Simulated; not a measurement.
# The 1T-SiSe2 bilayer (AA) between two gates

Aim: charge, voltage and capacitance of the 1T-SiSe2 bilayer (AA) in a field-effect set-up.

Method: plane-wave DFT, LDA, built-in PAW.

## Step 1: Set-up

The cell holds 6 atoms: 4 Se and 2 Si. Cell: a = 3.510 Å, b = 3.510 Å, c = 44.416 Å, α = 90.0°, β = 90.0°, γ = 120.0°. Regions: layer 1: 1T-SiSe2, 3 atoms (2 Se and 1 Si); layer 2: 1T-SiSe2, 3 atoms (2 Se and 1 Si). Vacuum lies along c.

## Step 2: Relaxing the slab

The starting cell is a guess, so the in-plane lattice and the atoms are relaxed first, with the slab cut off from its images along the normal.

The input, input.yaml:

```yaml
crystal:
  lattice:
    - [3.51, 0.0, 0.0]
    - [-1.755, 3.0397491673, 0.0]
    - [0.0, 0.0, 44.4160995583]
  atoms:
    - { symbol: Se, position: [0.6666666667, 0.3333333333, 0.4243956626] }
    - { symbol: Si, position: [0.0, 0.0, 0.4447492033] }
    - { symbol: Se, position: [0.3333333333, 0.6666666667, 0.4651027439] }
    - { symbol: Se, position: [0.6666666667, 0.3333333333, 0.5348972561] }
    - { symbol: Si, position: [0.0, 0.0, 0.5552507967] }
    - { symbol: Se, position: [0.3333333333, 0.6666666667, 0.5756043374] }
  periodic: [true, true, false]
kpoints:
  mp_grid: { grid: [12, 12, 1] }
hamiltonian:
  xc: lda
scf:
  occupations: { method: fermi_dirac, width: 0.05 }
  convergence: { dr2_threshold: 1.0e-09 }
relax:
  f_tol: 0.004
  max_steps: 90
  cell: {}
output:
  write_potential: true
  write_density: true
  volumetric_format: npy
```

On the command line:

```console
$ dft run input.yaml --threads 4 --pin off --max-ram 12288MiB --backend cpu --events-out ev --progress --plain --runs-dir out
```

Numbers of over 12 decimals in the logs are rounded to 6 here.

Output:

```text
Warning: relax.cell: scf.convergence.dr2_threshold = 1e-9 eV is looser than the 2.14724377555e-10 eV advised for a relaxation that steers and ends on the stress (1e-10 eV for each atom of the cell: 6, times the square of relax.cell.stress_2d_tol = 0.05 N/m over 16.7 Å (the atoms' height at the walk's start and 5 Å past either face), 2.991e-2 GPa, over a crystal's default 0.05). What an SCF threshold leaves in a stress goes as its square root, and in the free energy as the threshold itself, and one threshold admits the most on a small cell: [figures from the program's tests cut] Set scf.convergence.dr2_threshold to 2.14724377555e-10 eV or tighter. [rest of the remark cut]
Engine: dft, aarch64-unknown-linux-gnu
Pseudopotentials: kind: paw
Pseudopotential: Se, paw, valence charge 16, recommended cutoff 420 eV (normal), Se.paw
Pseudopotential: Si, paw, valence charge 4, recommended cutoff 420 eV (normal), Si.paw
Functional definition: SPW92
  exchange = slater_x
  correlation = pw_c
Crystal: 6 atoms, lattice volume = 473.898 Å³
Basis set: ecut = 420 eV, 9239 PW (Γ)
Bands: 44, of which v1, the nominal top of the filled ones, is band 36 counted from 1 (35 counted from 0)
Symmetry: 12 space group operations
Space group: P-3m1 (ITA 164), of the structure as read, at distance tolerance 7.8e-5 Å
k-points: 19 of 144
Non-local potential: Se, projectors of the file, l = 0: 2, l = 1: 2, l = 2: 3, l = 3: 1
Non-local potential: Si, projectors of the file, l = 0: 2, l = 1: 2, l = 2: 2
PAW form: soft (Blöchl's): semilocal exchange-correlation on the pseudo side does not see the compensation charge
PAW frozen core: Se, regenerated for the run's functional, and the local potential with it (the file was generated under x = pbe(κ = 0.804, μ = 0.219515), c = pbe(β = 0.066725))
PAW frozen core: Si, regenerated for the run's functional, and the local potential with it (the file was generated under x = pbe(κ = 0.804, μ = 0.219515), c = pbe(β = 0.066725))
PAW one-centre angular grid: Se, 590 points (default); XC on 64 Gauss nodes
PAW one-centre angular grid: Si, 110 points (default); XC on 64 Gauss nodes
Initial density: superposition of atomic densities (neutral atoms: chi_scale 0, normalization atom), corrected by the library's trained network
Initial wavefunctions: pseudopotential atomic-orbital guess
Functional: x = slater, c = lda
SCF iter   1: F=—  HF=-22745.936435 eV  |F-HF|=—  |Δ(HF+E_count)|=         —  Δρ=3.29e-3  dr2=6.07e-2  ethr=1.77e-3  ⟨swp⟩=14.5  Hψ=5468  notcnv=0  defer=10
preconditioner: auto → Resta (q_TF=auto, 1.993 Å⁻¹)  ε∞=1.7  [insulator: Δε(μ)=0.405 eV  Ē_g=11.489 eV  σ=0.050 eV  W_gap=0.95  n_scr=28 (ndim 8)  ℏωp=9.6 eV  f_vac=0.763  D(μ)=0.04/eV (n_scr^D=0)  ε∞_Penn≈1.7  vacuum switching on, ρ_ref=9.6e-3 e/Å³]
SCF iter   2: F=—  HF=-22745.919282 eV  |F-HF|=—  |Δ(HF+E_count)|=   1.72e-2  Δρ=1.52e-3  dr2=2.64e-2  ethr=8.43e-5  ⟨swp⟩=4.8  Hψ=2279  notcnv=0  defer=43
preconditioner: auto → LDOS  [insulator: Δε(μ)=0.362 eV  Ē_g=11.477 eV  σ=0.050 eV  W_gap=0.94  n_scr=28 (ndim 8)  ℏωp=9.6 eV  f_vac=0.763  D(μ)=0.07/eV (n_scr^D=2)  ε∞_Penn≈1.7  β→1.0]
SCF iter   3: F=—  HF=-22745.920279 eV  |F-HF|=—  |Δ(HF+E_count)|=   9.97e-4  Δρ=7.58e-4  dr2=2.34e-2  ethr=3.66e-5  ⟨swp⟩=4.8  Hψ=1923  notcnv=0  defer=43
SCF iter   4: F=—  HF=-22745.917048 eV  |F-HF|=—  |Δ(HF+E_count)|=   3.23e-3  Δρ=2.03e-4  dr2=2.85e-4  ethr=3.25e-5  ⟨swp⟩=3.0  Hψ=1208  notcnv=0  defer=43
SCF iter   5: F=—  HF=-22745.917014 eV  |F-HF|=—  |Δ(HF+E_count)|=   3.38e-5  Δρ=4.64e-5  dr2=2.17e-5  ethr=3.96e-7  ⟨swp⟩=4.4  Hψ=1722  notcnv=0  defer=43
SCF iter   6: F=—  HF=-22745.917013 eV  |F-HF|=—  |Δ(HF+E_count)|=   8.17e-7  Δρ=1.47e-5  dr2=9.93e-7  ethr=3.01e-8  ⟨swp⟩=3.6  Hψ=1681  notcnv=0  defer=43
SCF iter   7: F=—  HF=-22745.916989 eV  |F-HF|=—  |Δ(HF+E_count)|=   2.41e-5  Δρ=3.96e-6  dr2=7.02e-8  ethr=1.38e-9  ⟨swp⟩=3.6  Hψ=1990  notcnv=0  defer=43
SCF iter   8: F=—  HF=-22745.916989 eV  |F-HF|=—  |Δ(HF+E_count)|=   4.48e-8  Δρ=9.58e-7  dr2=3.05e-9  ethr=9.74e-11  ⟨swp⟩=3.9  Hψ=1941  notcnv=0  defer=43
SCF iter   9: F=-22745.916989 eV  HF=-22745.916989 eV  |F-HF|=4.00e-11  |Δ(HF+E_count)|=   3.21e-9  Δρ=2.66e-7  dr2=3.89e-10  ethr=1.39e-12  ⟨swp⟩=13.5  Hψ=6732  notcnv=0
SCF 1 converged in 9 iterations: F = -22745.916989 eV  dr2 = 3.89e-10
  greatest PAW one-centre occupation: 1.000 electrons in one spin orbital (limit 2), on the Se atom at site 3 (counted from 0), in its partial waves of l = 2
relax step   1: F+E_penalty+E_count = -22745.91698925 eV  Δ(F+E_penalty+E_count) = +0.000e0 eV  max|allowed force component| = 6.258e0 eV/Å  Δτ_max = 0.0000 Å  P = +43.118 N/m  Ω = 473.898 Å³  fix = [c, alpha, beta]  reactions: c +0.000 N/m  (9 SCF iters, accepted)
Crystal: 6 atoms, lattice volume = 485.094 Å³
Basis set: ecut = 420 eV, 9359 PW (Γ)
Initial density: handed on by an earlier stage of this run
Initial wavefunctions: those handed on with the density
iter 1 solved again at ethr=7.16e-4 eV; its pass at ethr=3.10e-3 eV (dr2=5.15e-1 eV) is discarded
SCF iter   1: F=—  HF=-22750.155078 eV  |F-HF|=—  |Δ(HF+E_count)|=         —  Δρ=7.41e-3  dr2=5.12e-1  ethr=7.16e-4  ⟨swp⟩=2.5  Hψ=5586  notcnv=0
preconditioner: auto → LDOS  [metal: Δε(μ)=0.115 eV  Ē_g=10.826 eV  σ=0.050 eV  W_gap=0.49  n_scr=28 (ndim 8)  ℏωp=9.5 eV  f_vac=0.755  D(μ)=1.38/eV (n_scr^D=10)  β→1.0]
SCF iter   2: F=—  HF=-22750.138887 eV  |F-HF|=—  |Δ(HF+E_count)|=   1.62e-2  Δρ=5.41e-3  dr2=4.72e-1  ethr=7.11e-4  ⟨swp⟩=5.2  Hψ=2082  notcnv=0  defer=14
SCF iter   3: F=—  HF=-22750.007346 eV  |F-HF|=—  |Δ(HF+E_count)|=   1.32e-1  Δρ=6.92e-4  dr2=3.88e-3  ethr=6.55e-4  ⟨swp⟩=3.8  Hψ=1665  notcnv=0  defer=47
SCF iter   4: F=—  HF=-22750.006496 eV  |F-HF|=—  |Δ(HF+E_count)|=   8.50e-4  Δρ=1.27e-4  dr2=5.69e-5  ethr=5.38e-6  ⟨swp⟩=4.2  Hψ=1784  notcnv=0  defer=47
SCF iter   5: F=—  HF=-22750.006557 eV  |F-HF|=—  |Δ(HF+E_count)|=   6.11e-5  Δρ=3.43e-5  dr2=7.81e-6  ethr=7.90e-8  ⟨swp⟩=3.3  Hψ=1794  notcnv=0  defer=47
SCF iter   6: F=—  HF=-22750.006556 eV  |F-HF|=—  |Δ(HF+E_count)|=   1.03e-6  Δρ=7.44e-6  dr2=5.74e-7  ethr=1.09e-8  ⟨swp⟩=3.1  Hψ=1734  notcnv=0  defer=47
SCF iter   7: F=—  HF=-22750.006533 eV  |F-HF|=—  |Δ(HF+E_count)|=   2.23e-5  Δρ=1.61e-6  dr2=1.43e-8  ethr=7.97e-10  ⟨swp⟩=3.1  Hψ=1733  notcnv=0  defer=47
SCF iter   8: F=—  HF=-22750.006533 eV  |F-HF|=—  |Δ(HF+E_count)|=   2.79e-8  Δρ=4.00e-7  dr2=1.32e-9  ethr=1.39e-12  ⟨swp⟩=13.7  Hψ=6628  notcnv=0
[...]
relax step   4: F+E_penalty+E_count = -22752.20571083 eV  Δ(F+E_penalty+E_count) = -3.905e-1 eV  max|allowed force component| = 2.730e-1 eV/Å  Δτ_max = 0.1943 Å  P = -0.437 N/m  Ω = 471.818 Å³  energy of the carried Pulay correction = +1.462e-4 eV  fix = [c, alpha, beta]  reactions: c -0.000 N/m  (10 SCF iters, accepted)
[...]
relax step   5: F+E_penalty+E_count = -22752.37348382 eV  Δ(F+E_penalty+E_count) = -1.678e-1 eV  max|allowed force component| = 1.272e-1 eV/Å  Δτ_max = 0.1952 Å  P = -2.081 N/m  Ω = 468.816 Å³  energy of the carried Pulay correction = +3.584e-4 eV  fix = [c, alpha, beta]  reactions: c -0.000 N/m  (10 SCF iters, accepted)
[...]
relax step   6: F+E_penalty+E_count = -22752.44351371 eV  Δ(F+E_penalty+E_count) = -7.003e-2 eV  max|allowed force component| = 1.960e-1 eV/Å  Δτ_max = 0.1779 Å  P = -0.690 N/m  Ω = 458.331 Å³  energy of the carried Pulay correction = +1.110e-3 eV  fix = [c, alpha, beta]  reactions: c -0.000 N/m  (12 SCF iters, accepted)
[...]
relax step   7: F+E_penalty+E_count = -22752.45623471 eV  Δ(F+E_penalty+E_count) = -1.272e-2 eV  max|allowed force component| = 2.201e-2 eV/Å  Δτ_max = 0.0764 Å  P = +0.019 N/m  Ω = 456.015 Å³  energy of the carried Pulay correction = +1.279e-3 eV  fix = [c, alpha, beta]  reactions: c +0.000 N/m  (10 SCF iters, accepted)
[...]
relax step   8: F+E_penalty+E_count = -22752.45723201 eV  Δ(F+E_penalty+E_count) = -9.973e-4 eV  max|allowed force component| = 3.409e-3 eV/Å  Δτ_max = 0.0325 Å  P = -0.001 N/m  Ω = 455.805 Å³  energy of the carried Pulay correction = +1.294e-3 eV  fix = [c, alpha, beta]  reactions: c -0.000 N/m  (9 SCF iters, accepted)
[...]
relax step   9: F+E_penalty+E_count = -22752.45724817 eV  Δ(F+E_penalty+E_count) = -1.615e-5 eV  max|allowed force component| = 1.729e-3 eV/Å  Δτ_max = 0.0041 Å  P = -0.002 N/m  Ω = 455.798 Å³  energy of the carried Pulay correction = +1.294e-3 eV  fix = [c, alpha, beta]  reactions: c -0.000 N/m  (8 SCF iters, accepted)
Initial wavefunctions: pseudopotential atomic-orbital guess (no wavefunctions were taken with the density)
iter 1 solved again at ethr=3.73e-7 eV; its pass at ethr=3.10e-3 eV (dr2=2.69e-4 eV) is discarded
SCF iter   1: F=—  HF=-22752.456471 eV  |F-HF|=—  |Δ(HF+E_count)|=         —  Δρ=1.76e-5  dr2=1.94e-7  ethr=3.73e-7  ⟨swp⟩=6.4  Hψ=8344  notcnv=0
eigensolver tolerance schedule: the retry pair's looser diagonalisation over-reported the residual by 1386.60 of it (diagonalisation noise at 0.20 of the residual, at the tolerance the schedule requests for it); recorded, not acted on — ethr = c·dr2/N_el stays at c = 1.0e-1
preconditioner: auto → LDOS  [insulator: Δε(μ)=0.321 eV  Ē_g=10.231 eV  σ=0.050 eV  W_gap=0.91  n_scr=28 (ndim 8)  ℏωp=9.8 eV  f_vac=0.717  D(μ)=0.12/eV (n_scr^D=2)  ε∞_Penn≈1.9  β→1.0]
SCF iter   2: F=—  HF=-22752.456377 eV  |F-HF|=—  |Δ(HF+E_count)|=   9.36e-5  Δρ=4.53e-6  dr2=1.77e-7  ethr=2.69e-10  ⟨swp⟩=4.5  Hψ=2512  notcnv=0
SCF iter   3: F=—  HF=-22752.456377 eV  |F-HF|=—  |Δ(HF+E_count)|=   3.59e-7  Δρ=2.96e-6  dr2=9.62e-8  ethr=2.46e-10  ⟨swp⟩=2.9  Hψ=1692  notcnv=0
SCF iter   4: F=—  HF=-22752.456377 eV  |F-HF|=—  |Δ(HF+E_count)|=   2.51e-8  Δρ=8.32e-7  dr2=7.76e-9  ethr=1.34e-10  ⟨swp⟩=3.4  Hψ=1463  notcnv=0
SCF iter   5: F=-22752.456377 eV  HF=-22752.456377 eV  |F-HF|=2.62e-10  |Δ(HF+E_count)|=   1.97e-9  Δρ=2.46e-7  dr2=1.11e-10  ethr=1.39e-12  ⟨swp⟩=13.5  Hψ=7297  notcnv=0
SCF 10 converged in 5 iterations: F = -22752.456377 eV  dr2 = 1.11e-10
relax step  10: F+E_penalty+E_count = -22752.45637681 eV  Δ(F+E_penalty+E_count) = +8.714e-4 eV  max|allowed force component| = 1.730e-3 eV/Å  Δτ_max = 0.0000 Å  P = -0.021 N/m  Ω = 455.798 Å³  fix = [c, alpha, beta]  reactions: c -0.000 N/m  stress off target by 2.06e-2 N/m on what of the cell is left free  SCF on the basis re-selected at this cell (its energy is not comparable with the rows above)  (5 SCF iters)
basis re-selected at this cell: Δ(F+E_penalty+E_count) = +8.714e-4 eV, ΔP = -0.019 N/m vs the last step (what re-selecting the basis moved, of the pressure what is left beyond the Pulay correction that the steps carried, after the strain that the cell walked since its last selection, with what the two solves' SCF thresholds leave and, on support functions, any second-order correction that the steps lacked; it is no m [...]
WARN: The output density's exchange-correlation potential varies sharply where the density is thin. Do not read a vacuum level from v_tot or v_xc, or from such a field of the output density. On a cell that repeats whose density bears no net charge and no dipole along the vacuum's axis use v_es (v_loc + v_h of the components); under efield.dipole_correction with no amplitude use v_es + v_field, which holds any externa [...]
SCF converged after 5 iterations
Free energy (F): -22752.456377 eV
Harris-Foulkes:  -22752.456377 eV  (|F-HF|=2.62e-10)
Internal energy: -22752.454935 eV  (E = F + TS)
E sigma→0 (E₀):  -22752.455656 eV
Entropy (-TS):   -0.001442 eV (-0.240 meV/atom)
Fermi energy:    -5.560533 eV
--- Per-component energies (eV) ---
  E_band       = -2494.357847
  E_kinetic    = 567.721726
  E_local      = -343182.484516  (includes V_loc(G=0)·N_el)
  E_nonlocal   = -2307.353171
  E_hartree    = 171036.072540
  E_xc         = -528.262604
  E_vxc        = -494.005996  (∫ρ·V_xc dr)
  E_paw        = -8278.890014  (= ΣΔE_a)
  E_vpaw       = 849.619224  (= ΣTr[D̂ρ^β])
  E_aug_tail   = -0.002482  (compensation charges beyond the density's cutoff)
  E_ewald      = 159931.705475
  E_core_change = 9.038111  (= ΣΔE_core)
  E_smearing   = -0.001442  (= −TS)
  E_closure    = -0.000000  (closes the sum)
  Σ components = -22752.456377   (vs F -22752.456377, Δ=0.00e0)
--- Forces (eV/Å), atoms counted from 1 ---
  atom   1  Se     0.00000000     0.00000000     0.00074207
  atom   2  Si    -0.00000000    -0.00000000    -0.00172987
  atom   3  Se     0.00000000    -0.00000000     0.00063425
  atom   4  Se     0.00000000     0.00000000    -0.00063425
  atom   5  Si    -0.00000000     0.00000000     0.00172987
  atom   6  Se     0.00000000    -0.00000000    -0.00074207
  max |Σ_I F_I| component: 8.67e-18 eV/Å
--- 2D stress c σ (N/m, compression-positive) ---
       -0.020557       0.000000       0.000000
        0.000000      -0.020557       0.000000
        0.000000       0.000000      -0.000000
  P = ½ c Tr σ = -0.0206 N/m
--- Band table (eV; the first three rows and the last of 19) ---
  k-point 0: bands = [... 32 lower, -6.1459, -6.1459, -6.0959, -6.0959, -3.5276, -2.9939, -2.2150, -2.1740, ... 4 higher]
  k-point 1: bands = [... 32 lower, -6.4800, -6.3933, -5.8614, -5.8017, -2.8983, -2.6247, -1.8561, -1.7617, ... 4 higher]
  k-point 2: bands = [... 32 lower, -7.4298, -6.5687, -5.8479, -5.7496, -3.1374, -2.9184, -1.6598, -1.2380, ... 4 higher]
  k-point 18: bands = [... 32 lower, -7.4898, -7.4898, -6.8902, -6.8902, -4.1876, -3.4997, -0.7915, -0.7915, ... 4 higher]
  the weakly bound empty levels are not read free of the cell's end (no_gap_told)
--- Relaxed structure (9 steps of the walk, 9 accepted, 1 SCFs on fresh bases) ---
  F+E_penalty+E_count = -22752.45637681 eV   max|allowed force component| = 1.730e-3 eV/Å   (the final SCF, on the basis selected at the relaxed cell)
  cell:  # Å, volume = 455.7980 Å³
    - [3.442316, 0, 0]
    - [-1.721158, 2.981133, 0]
    - [0, 0, 44.4160995583]
  atoms:
    - { symbol: Se, position: [0.666667, 0.333333, 0.400669] }
    - { symbol: Si, position: [0, 0, 0.432706] }
    - { symbol: Se, position: [0.333333, 0.666667, 0.464791] }
    - { symbol: Se, position: [0.666667, 0.333333, 0.535209] }
    - { symbol: Si, position: [0, 0, 0.567294] }
    - { symbol: Se, position: [0.333333, 0.666667, 0.599331] }
```

Wall time 75 s (4 threads of Arm Neoverse V1, shared host); peak memory 1 GiB; 4.9 min of CPU time.

Step by step:

| step | energy less that of the first step (eV) | largest force component (eV/Å) | volume (Å³) |
| --- | --- | --- | --- |
| 1 | 0.0000 | 6.2580 | 473.90 |
| 2 | -4.0895 | 3.6155 | 485.09 |
| 3 | -5.8982 | 1.5395 | 479.83 |
| 4 | -6.2887 | 0.2730 | 471.82 |
| 5 | -6.4565 | 0.1272 | 468.82 |
| 6 | -6.5265 | 0.1960 | 458.33 |
| 7 | -6.5392 | 0.0220 | 456.02 |
| 8 | -6.5402 | 0.0034 | 455.81 |
| 9 | -6.5403 | 0.0017 | 455.80 |
| 10* | -6.5394 | 0.0017 | 455.80 |

Relaxation steps marked * repeat the geometry before them on a plane-wave basis chosen anew for their cell, so energy and pressure can jump there.

Forces are held to the 12 operations that the run works with; a distortion that breaks them can't arise in this run.

```
cell as run  before  after  change
      a (Å)   3.510  3.442  -1.9 %
      b (Å)   3.510  3.442  -1.9 %
```

The atoms that moved most (Å, along periodic axes as changes of fractional coordinates times the final cell, across vacuum about the mean position):

```csv
atom,dx,dy,dz,length
Se6,0.000,0.000,1.054,1.054
Se1,0.000,0.000,-1.054,1.054
Si2,0.000,0.000,-0.535,0.535
Si5,0.000,0.000,0.535,0.535
Se3,0.000,0.000,-0.014,0.014
Se4,0.000,0.000,0.014,0.014
```

Final coordinates:

```cif
data_structure
_symmetry_space_group_name_H-M 'P 1'
_symmetry_Int_Tables_number 1
_cell_length_a 3.4423
_cell_length_b 3.4423
_cell_length_c 44.4161
_cell_angle_alpha 90.000
_cell_angle_beta 90.000
_cell_angle_gamma 120.000
_cell_volume 455.80
loop_
_atom_site_label
_atom_site_type_symbol
_atom_site_fract_x
_atom_site_fract_y
_atom_site_fract_z
_atom_site_occupancy
Se1 Se 0.66667 0.33333 0.40067 1
Si2 Si 0.00000 0.00000 0.43271 1
Se3 Se 0.33333 0.66667 0.46479 1
Se4 Se 0.66667 0.33333 0.53521 1
Si5 Si 0.00000 0.00000 0.56729 1
Se6 Se 0.33333 0.66667 0.59933 1
```

Numbers from this step:

```yaml
energy_at_zero_smearing: -22752.4557 eV
```

The lattice constant a goes from 3.510 to 3.442 Å.

(Continued in part 2 of 4.)

[Logs are printed without paths, hosts, clocks, repeated set-up lines and the standing remarks that a program may print on its own settings, such as how far it seeks lower states.]

[Hosts, paths, dates, database ids (printed as entryN), source tags and the programs' standing remarks are cut or masked in the printed files.]

[Maps of the electrostatic potential energy from the program leave out the sawtooth potential of an applied field or a dipole correction, so their vacuum need not be flat; planar profiles and work functions include it.]
